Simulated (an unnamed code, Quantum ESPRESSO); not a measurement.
**Mode couplings of AlAu in the L11 ordering in a second program**

Aim: mode couplings and λ of AlAu in the L11 ordering by double-delta sums in Quantum ESPRESSO. The first relaxation steps of the session are not shown, so no cell shown is the starting entry, unless a step says so.

Calculated with the unnamed code and Quantum ESPRESSO 7.5; DFT PBE, scalar-relativistic, plane waves, PAW, in the first sound run; inputs show where later runs differ.

The structure was built from a prototype and need not be the compound's stable phase.

## 1. The cell after earlier relaxation steps

Symmetry: R-3m, No. 166, trigonal system. The conventional cell has a = 3.162 Å, b = 3.162 Å, c = 12.044 Å, α = 90.00°, β = 90.00°, γ = 120.00°. Nearest to Al lie 6 Au at 2.71 Å. Nearest to Au lie 6 Al at 2.71 Å. Farther neighbours are not listed.

## 2. Tight relaxation

Residual forces and stress shift phonon frequencies, so the cell is relaxed again, with tight thresholds and the mesh and smearing of this input. Earlier relaxation steps are not shown.

The input, input.yaml:

```yaml
crystal:
  lattice:
    - [3.8085384498, 1.5726681666, 1.5726681666]
    - [1.5726681666, 3.8085384498, 1.5726681666]
    - [1.5726681666, 1.5726681666, 3.8085384498]
  atoms:
    - { symbol: Al, position: [0.0, 0.0, 0.0] }
    - { symbol: Au, position: [0.5, 0.5, 0.5] }
kpoints:
  mp_grid: { grid: [12, 12, 12] }
hamiltonian:
  xc: pbe
scf:
  occupations: { method: methfessel_paxton, width: 0.2 }
output:
  forces: true
  stress: true
  eigenvalues: true
relax:
  adjacent_minimum: "off"
  f_tol: 0.001
  max_steps: 60
  cell: { stress_tol: 0.01 }
```

Launch:

```bash
> dft run input.yaml --threads 4 --pin off --max-ram 8192MiB --backend cpu --events-out ev --progress --plain --runs-dir out
```

Numbers of over 12 decimals in the logs are rounded to 6 here.

Output:

```text
[the first part of the log is left out]
  E_hartree    = 1126.311303
  E_xc         = -268.535746
  E_vxc        = -305.293251  (∫ρ·V_xc dr)
  E_paw        = -10172.743780  (= ΣΔE_a)
  E_vpaw       = -363.811750  (= ΣTr[D̂ρ^β])
  E_aug_tail   = 0.001418  (compensation charges beyond the density's cutoff)
  E_ewald      = -2470.822915
  E_smearing   = 0.000903  (= −TS)
  E_closure    = -0.000000  (closes the sum)
  Σ components = -13687.421373   (vs F -13687.421373, Δ=0.00e0)
--- Forces (eV/Å), atoms counted from 1 ---
  atom   1  Al     0.00000000    -0.00000000    -0.00000000
  atom   2  Au     0.00000000     0.00000000    -0.00000000
  max |Σ_I F_I| component: 1.26e-28 eV/Å
--- Stress (GPa, compression-positive) ---
       -0.000107      -0.000003      -0.000003
       -0.000003      -0.000107      -0.000003
       -0.000003      -0.000003      -0.000107
  P = ⅓ Tr σ = -0.0001 GPa (-0.001 kbar)
--- Band table (eV; the first three rows and the last of 189) ---
  k-point 0: bands = ["-92.2500", "-43.7757", "-43.5935", "-43.5935", "3.4786", "7.7627", "9.0331", "9.0331", "9.6049", "9.6049", "12.9423", "16.9121", "22.4028", "22.4028", "25.6625"]
  k-point 1: bands = ["-92.2499", "-43.7753", "-43.5972", "-43.5945", "3.6382", "7.8496", "8.9586", "9.1209", "9.4237", "9.5770", "13.1957", "17.0361", "21.3521", "22.1906", "24.4832"]
  k-point 2: bands = ["-92.2496", "-43.7743", "-43.6071", "-43.5971", "4.1068", "8.0533", "8.7817", "9.0684", "9.3365", "9.5365", "13.7361", "17.4500", "19.3194", "21.7856", "23.3156"]
  k-point 188: bands = ["-92.2500", "-43.7765", "-43.5936", "-43.5936", "5.8813", "6.0922", "8.9695", "8.9967", "8.9967", "9.7185", "9.7185", "22.4270", "23.3645", "23.3645", "23.9882"]
--- Relaxed structure (3 steps of the walk, 3 accepted, 1 SCFs on fresh bases) ---
  F+E_penalty+E_count = -13687.42137316 eV   max|allowed force component| = 7.152e-29 eV/Å   (the final SCF, on the basis selected at the relaxed cell)
  cell:  # Å, volume = 34.7736 Å³
    - [3.808847, 1.572705, 1.572705]
    - [1.572705, 3.808847, 1.572705]
    - [1.572705, 1.572705, 3.808847]
  atoms:
    - { symbol: Al, position: [0, 0, 0] }
    - { symbol: Au, position: [0.500000, 0.500000, 0.5] }
```

Wall time 4.5 s (4 threads of Arm Neoverse V2, shared host); peak memory 0.41 GiB.

Little changed from the start: no atom moved by 0.005 Å and no cell edge by 0.1 %.

This step gave:

```yaml
pressure: -1.07e-4 GPa
volume_per_atom: 17.39 Å³
metallic_on_mesh: yes
gap_on_the_k_mesh: 0 eV
```

The largest force is now zero by symmetry and the largest stress component 1.1e-4 GPa.

## 3. Second program, ground state

ph.x needs a tightly converged ground state on the same k mesh; the cell is that of the step before.

This step: DFT PBE, scalar-relativistic, plane waves, GBRV ultrasoft pseudopotentials (Quantum ESPRESSO 7.5).

The input, pw.in:

```
&control
   calculation = 'scf'
   prefix = 'x'
   outdir = './tmp'
   pseudo_dir = './pseudo'
   tprnfor = .true.
   tstress = .true.
/
&system
   ibrav = 0
   nat = 2
   ntyp = 2
   ecutwfc = 45.0
   ecutrho = 360.0
   occupations = 'smearing'
   smearing = 'mp'
   degauss = 0.01469973
   nbnd = 16
/
&electrons
   conv_thr = 1.0d-11
   mixing_beta = 0.5
/
ATOMIC_SPECIES
 Al     26.9815  Al.upf
 Au    196.9666  Au.upf
CELL_PARAMETERS angstrom
     3.808846962    1.572705407    1.572705407
     1.572705407    3.808846962    1.572705407
     1.572705407    1.572705407    3.808846962
ATOMIC_POSITIONS crystal
 Al     0.000000000   0.000000000   0.000000000
 Au     0.500000000   0.500000000   0.500000000
K_POINTS automatic
 8 8 8 0 0 0
```

Launch:

```bash
> OMP_NUM_THREADS=1 mpirun -n 4 pw.x -nk 4 -in pw.in > pw.x.log
```

Output:

```text
Program PWSCF v.7.5

     This program is part of the open-source Quantum ESPRESSO suite
     for quantum simulation of materials; please cite
         "P. Giannozzi et al., J. Phys.:Condens. Matter 21 395502 (2009);
         "P. Giannozzi et al., J. Phys.:Condens. Matter 29 465901 (2017);
         "P. Giannozzi et al., J. Chem. Phys. 152 154105 (2020);
     in publications or presentations arising from this work. More details at

     Message from routine setup:
     using ibrav=0 with symmetry is DISCOURAGED, use correct ibrav instead

     G-vector sticks info
     --------------------
     sticks:   dense  smooth     PW     G-vecs:    dense   smooth      PW
     Sum        1329     661    229                27009     9537    1891

     Using Slab Decomposition

     bravais-lattice index     =            0
     lattice parameter (alat)  =       8.3350  a.u.
     unit-cell volume          =     234.6637 (a.u.)^3
     number of atoms/cell      =            2
     number of atomic types    =            2
     number of electrons       =        14.00
     number of Kohn-Sham states=           16
     kinetic-energy cutoff     =      45.0000  Ry
     charge density cutoff     =     360.0000  Ry
     scf convergence threshold =      1.0E-11
     mixing beta               =       0.5000
     number of iterations used =            8  plain     mixing
     Exchange-correlation= SLA  PW   PBE  PBE
                           (   1   4   3   4   0   0   0)

     celldm(1)=   8.334982  celldm(2)=   0.000000  celldm(3)=   0.000000
     celldm(4)=   0.000000  celldm(5)=   0.000000  celldm(6)=   0.000000

     crystal axes: (cart. coord. in units of alat)
               a(1) = (   0.863550   0.356567   0.356567 )
               a(2) = (   0.356567   0.863550   0.356567 )
               a(3) = (   0.356567   0.356567   0.863550 )

     reciprocal axes: (cart. coord. in units 2 pi/alat)
               b(1) = (  1.526382 -0.446070 -0.446070 )
               b(2) = ( -0.446070  1.526382 -0.446070 )
               b(3) = ( -0.446070 -0.446070  1.526382 )

     PseudoPot. # 1 for Al read from file:
     ./pseudo/Al.upf
     Pseudo is Ultrasoft + core correction, Zval =  3.0
     Using radial grid of  893 points,  3 beta functions with:
                l(1) =   0
                l(2) =   1
                l(3) =   2
     Q(r) pseudized with  8 coefficients,  rinner =    0.900   0.900   0.900
                                                       0.900   0.900

     PseudoPot. # 2 for Au read from file:
     ./pseudo/Au.upf
     Pseudo is Ultrasoft + core correction, Zval = 11.0
     Using radial grid of  985 points,  7 beta functions with:
                l(1) =   0
                l(2) =   0
                l(3) =   1
                l(4) =   1
                l(5) =   2
                l(6) =   2
                l(7) =   3
     Q(r) pseudized with  6 coefficients,  rinner =    1.900   1.900   1.900
                                                       1.900   1.900   1.900
                                                       1.900

     atomic species   valence    mass     pseudopotential
     Al                3.00    26.98150     Al( 1.00)
     Au               11.00   196.96660     Au( 1.00)

     12 Sym. Ops., with inversion, found

   Cartesian axes

     site n.     atom                  positions (alat units)
         1        Al     tau(   1) = (   0.0000000   0.0000000   0.0000000  )
         2        Au     tau(   2) = (   0.7883426   0.7883426   0.7883426  )

     number of k points=    65  Methfessel-Paxton smearing, width (Ry)=  0.0147
                       cart. coord. in units 2pi/alat
        k(    1) = (   0.0000000   0.0000000   0.0000000), wk =   0.0039062
        k(    2) = (  -0.0557588  -0.0557588   0.1907978), wk =   0.0234375
        k(    3) = (  -0.1115175  -0.1115175   0.3815955), wk =   0.0234375
        k(    4) = (  -0.1672763  -0.1672763   0.5723933), wk =   0.0234375
        k(    5) = (   0.2230350   0.2230350  -0.7631911), wk =   0.0117188
        k(    6) = (  -0.1115175   0.1350390   0.1350390), wk =   0.0234375
        k(    7) = (  -0.1672763   0.0792803   0.3258368), wk =   0.0468750
        k(    8) = (  -0.2230350   0.0235215   0.5166346), wk =   0.0468750
        k(    9) = (   0.1672763   0.4138328  -0.8189498), wk =   0.0468750
        k(   10) = (   0.1115175   0.3580741  -0.6281521), wk =   0.0468750
        k(   11) = (   0.0557588   0.3023153  -0.4373543), wk =   0.0468750
        k(   12) = (   0.0000000   0.2465565  -0.2465565), wk =   0.0234375
        k(   13) = (  -0.2230350   0.2700780   0.2700780), wk =   0.0234375
        k(   14) = (  -0.2787938   0.2143193   0.4608758), wk =   0.0468750
        k(   15) = (   0.1115175   0.6046306  -0.8747086), wk =   0.0468750
        k(   16) = (   0.0557588   0.5488718  -0.6839108), wk =   0.0468750
[...]
k(   58) = (   0.7161481  -0.7631911  -0.2700780), wk =   0.0234375
        k(   59) = (   0.7161481  -0.5166346  -0.5166346), wk =   0.0234375
        k(   60) = (   0.2378408   0.2378408   0.2378408), wk =   0.0078125
        k(   61) = (   0.6281521   0.6281521  -1.0977436), wk =   0.0234375
        k(   62) = (   0.5723933   0.5723933  -0.9069459), wk =   0.0234375
        k(   63) = (   1.0184634  -0.7074323  -0.7074323), wk =   0.0234375
        k(   64) = (   0.9627046  -0.7631911  -0.5166346), wk =   0.0234375
        k(   65) = (  -0.3171210  -0.3171210  -0.3171210), wk =   0.0039062

     Dense  grid:    27009 G-vectors     FFT dimensions: (  54,  54,  54)

     Smooth grid:     9537 G-vectors     FFT dimensions: (  36,  36,  36)

     Initial potential from superposition of free atoms

     starting charge      13.9974, renormalised to      14.0000
     Starting wfcs are   13 randomized atomic wfcs +    3 random wfcs

     Self-consistent Calculation

     iteration #  1     ecut=    45.00 Ry     beta= 0.50
     Davidson diagonalization with overlap
     ethr =  1.00E-02,  avg # of iterations =  5.8

     total energy              =    -121.63493684 Ry
     estimated scf accuracy    <       0.25205729 Ry

     iteration #  2     ecut=    45.00 Ry     beta= 0.50
     Davidson diagonalization with overlap
     ethr =  1.80E-03,  avg # of iterations =  2.0

     total energy              =    -121.71702370 Ry
     estimated scf accuracy    <       0.13330870 Ry

     iteration #  3     ecut=    45.00 Ry     beta= 0.50
     Davidson diagonalization with overlap
     ethr =  9.52E-04,  avg # of iterations =  1.0

[...]
19.8720  19.8720  23.2071  23.4182  23.4182  24.9313  25.2531  27.1678

          k =-0.0558-0.0558 0.1908 (  1198 PWs)   bands (ev):

     1.3482   5.4502   6.3761   6.7231   6.7411   7.0395  10.9666  14.7051
    17.8656  19.4728  21.4306  23.1649  24.4044  24.8299  24.9517  26.3706

          k =-0.1115-0.1115 0.3816 (  1198 PWs)   bands (ev):

     2.3606   5.5660   6.1763   6.4056   6.8267   7.3017  11.7042  14.8108
    15.7409  18.9285  19.8403  20.2327  22.3061  24.8021  26.7196  27.1727

          k =-0.1673-0.1673 0.5724 (  1199 PWs)   bands (ev):

     3.7666   5.2012   5.9841   6.6779   6.8777   7.9019  11.0502  13.4307
    17.2525  17.7313  18.7030  18.9035  20.3558  23.3249  26.5692  29.4364

          k = 0.2230 0.2230-0.7632 (  1194 PWs)   bands (ev):

     4.5629   5.0413   6.1960   6.6147   6.9013   8.1856   9.9943  13.7192
    16.0949  18.1405  18.8190  19.4288  19.8376  21.2209  26.5419  30.8686

          k =-0.1115 0.1350 0.1350 (  1203 PWs)   bands (ev):

     1.4029   5.4401   6.3642   6.7237   6.7266   7.0700  10.5651  15.1581
    18.3105  19.0080  21.3528  22.4088  24.1484  25.2863  26.3178  26.4691

          k =-0.1673 0.0793 0.3258 (  1201 PWs)   bands (ev):

     2.1368   5.6891   6.0596   6.4181   6.8714   7.1950  10.8773  16.0158
    16.2808  17.5186  20.4161  22.3441  22.6591  24.0103  27.3573  28.3536

          k =-0.2230 0.0235 0.5166 (  1191 PWs)   bands (ev):

     3.4027   5.4565   6.1942   6.2938   6.6647   7.8630  11.3061  13.2241
    16.6253  17.6698  18.9864  19.7658  22.2068  24.9543  26.1254  28.1207

          k = 0.1673 0.4138-0.8189 (  1193 PWs)   bands (ev):

[...]
k = 0.1115 0.3581-0.6282 (  1196 PWs)   bands (ev):

[...]
k = 0.0558 0.3023-0.4374 (  1192 PWs)   bands (ev):

[...]
k = 0.0000 0.2466-0.2466 (  1201 PWs)   bands (ev):

[...]
k =-0.2230 0.2701 0.2701 (  1199 PWs)   bands (ev):

[...]
k =-0.2788 0.2143 0.4609 (  1199 PWs)   bands (ev):

[...]
k = 0.1115 0.6046-0.8747 (  1192 PWs)   bands (ev):

[...]
k = 0.0558 0.5489-0.6839 (  1193 PWs)   bands (ev):

[...]
k = 0.0000 0.4931-0.4931 (  1200 PWs)   bands (ev):

[...]
k =-0.3346 0.4051 0.4051 (  1190 PWs)   bands (ev):

[...]
k = 0.0558 0.7954-0.9305 (  1191 PWs)   bands (ev):

[...]
k = 0.0000 0.7397-0.7397 (  1188 PWs)   bands (ev):

[...]
k = 0.4461-0.5402-0.5402 (  1190 PWs)   bands (ev):

[...]
k = 0.0793 0.0793 0.0793 (  1183 PWs)   bands (ev):

[...]
k = 0.0235 0.0235 0.2701 (  1203 PWs)   bands (ev):

[...]
k =-0.0322-0.0322 0.4609 (  1197 PWs)   bands (ev):

[...]
k = 0.3581 0.3581-0.8747 (  1193 PWs)   bands (ev):

[...]
k = 0.3023 0.3023-0.6839 (  1204 PWs)   bands (ev):

[...]
k = 0.2466 0.2466-0.4931 (  1194 PWs)   bands (ev):

[...]
k = 0.1908 0.1908-0.3023 (  1191 PWs)   bands (ev):

[...]
k =-0.0322 0.2143 0.2143 (  1203 PWs)   bands (ev):

[...]
k =-0.0880 0.1586 0.4051 (  1201 PWs)   bands (ev):

[...]
k = 0.3023 0.5489-0.9305 (  1197 PWs)   bands (ev):

[...]
k = 0.2466 0.4931-0.7397 (  1201 PWs)   bands (ev):

[...]
k =-0.1438 0.3494 0.3494 (  1201 PWs)   bands (ev):

[...]
k = 0.6369-0.5959-0.5959 (  1196 PWs)   bands (ev):

[...]
k = 0.5811-0.6517-0.4051 (  1188 PWs)   bands (ev):

[...]
k = 0.5254-0.7074-0.2143 (  1187 PWs)   bands (ev):

[...]
k = 0.4696-0.7632-0.0235 (  1188 PWs)   bands (ev):

[...]
k = 0.5254-0.4609-0.4609 (  1191 PWs)   bands (ev):

[...]
k = 0.4696-0.5166-0.2701 (  1189 PWs)   bands (ev):

[...]
k = 0.4138-0.3258-0.3258 (  1196 PWs)   bands (ev):

[...]
k = 0.1586 0.1586 0.1586 (  1207 PWs)   bands (ev):

[...]
k = 0.1028 0.1028 0.3494 (  1201 PWs)   bands (ev):

[...]
k = 0.4931 0.4931-0.9862 (  1201 PWs)   bands (ev):

[...]
k = 0.4374 0.4374-0.7954 (  1198 PWs)   bands (ev):

[...]
k = 0.3816 0.3816-0.6046 (  1199 PWs)   bands (ev):

[...]
k = 0.0470 0.2936 0.2936 (  1211 PWs)   bands (ev):

[...]
k = 0.4374 0.6839-1.0420 (  1202 PWs)   bands (ev):

[...]
k = 0.3816 0.6282-0.8512 (  1203 PWs)   bands (ev):

[...]
k = 0.3258 0.5724-0.6604 (  1189 PWs)   bands (ev):

[...]
k = 0.8277-0.6517-0.6517 (  1207 PWs)   bands (ev):

[...]
k = 0.7719-0.7074-0.4609 (  1206 PWs)   bands (ev):

[...]
k = 0.7161-0.7632-0.2701 (  1200 PWs)   bands (ev):

[...]
k = 0.7161-0.5166-0.5166 (  1205 PWs)   bands (ev):

[...]
k = 0.2378 0.2378 0.2378 (  1210 PWs)   bands (ev):

[...]
k = 0.6282 0.6282-1.0977 (  1210 PWs)   bands (ev):

[...]
k = 0.5724 0.5724-0.9069 (  1213 PWs)   bands (ev):

     3.9702   4.7426   6.3441   6.5205   6.8983   7.3305   7.7245  14.2836
    17.8532  19.7402  20.8260  23.2831  24.1513  24.9219  26.2266  26.5117

          k = 1.0185-0.7074-0.7074 (  1203 PWs)   bands (ev):

     3.4074   4.1018   6.3602   6.5298   6.6795   7.1746   7.2760  17.9524
    19.0354  20.2437  21.8685  23.2463  23.6806  24.8187  25.4567  25.9059

          k = 0.9627-0.7632-0.5166 (  1210 PWs)   bands (ev):

     3.9246   4.5185   6.1791   6.5292   6.9122   7.2521   7.5091  16.0481
    16.4363  21.3560  21.5831  23.0929  23.6258  24.9775  25.2745  26.5979

          k =-0.3171-0.3171-0.3171 (  1210 PWs)   bands (ev):

     3.4019   3.5962   6.4581   6.4949   6.4949   7.2038   7.2038  20.0053
    20.9414  20.9414  21.4259  21.4259  24.0474  24.4714  25.2360  25.2361

     the Fermi energy is    11.4389 ev

!    total energy              =    -121.73900135 Ry
     estimated scf accuracy    <          1.9E-12 Ry
     smearing contrib. (-TS)   =       0.00005541 Ry
     internal energy E=F+TS    =    -121.73905676 Ry

     The total energy is F=E-TS. E is the sum of the following terms:
     one-electron contribution =      -3.14945929 Ry
     hartree contribution      =      15.29118386 Ry
     xc contribution           =     -66.49052280 Ry
     ewald contribution        =     -67.39025852 Ry

     convergence has been achieved in  11 iterations

     Forces acting on atoms (cartesian axes, Ry/au):

     atom    1 type  1   force =    -0.00000000   -0.00000000    0.00000000
     atom    2 type  2   force =     0.00000000    0.00000000   -0.00000000

     Total force =     0.000000     Total SCF correction =     0.000000

     Computing stress (Cartesian axis) and pressure

          total   stress  (Ry/bohr**3)                   (kbar)     P=       -3.45
  -0.00002345   0.00005073   0.00005073           -3.45        7.46        7.46
   0.00005073  -0.00002345   0.00005073            7.46       -3.45        7.46
   0.00005073   0.00005073  -0.00002345            7.46        7.46       -3.45

     Writing all to output data dir ./tmp/x.save/ :
     XML data file, charge density, pseudopotentials, collected wavefunctions

   JOB DONE.
```

This step gave:

| Property | Result |
| --- | --- |
| pressure | -0.3450 GPa |

With these potentials, mesh and smearing the cell is at -0.35 GPa.

(Part 1 of 6 ends here.)

[Logs are printed without paths, hosts, clocks, repeated set-up lines and the standing remarks that a program may print on its own settings, such as how far it seeks lower states.]

[Hosts, paths, dates, database ids (printed as entryN), source tags and the programs' standing remarks are cut or masked in the printed files.]
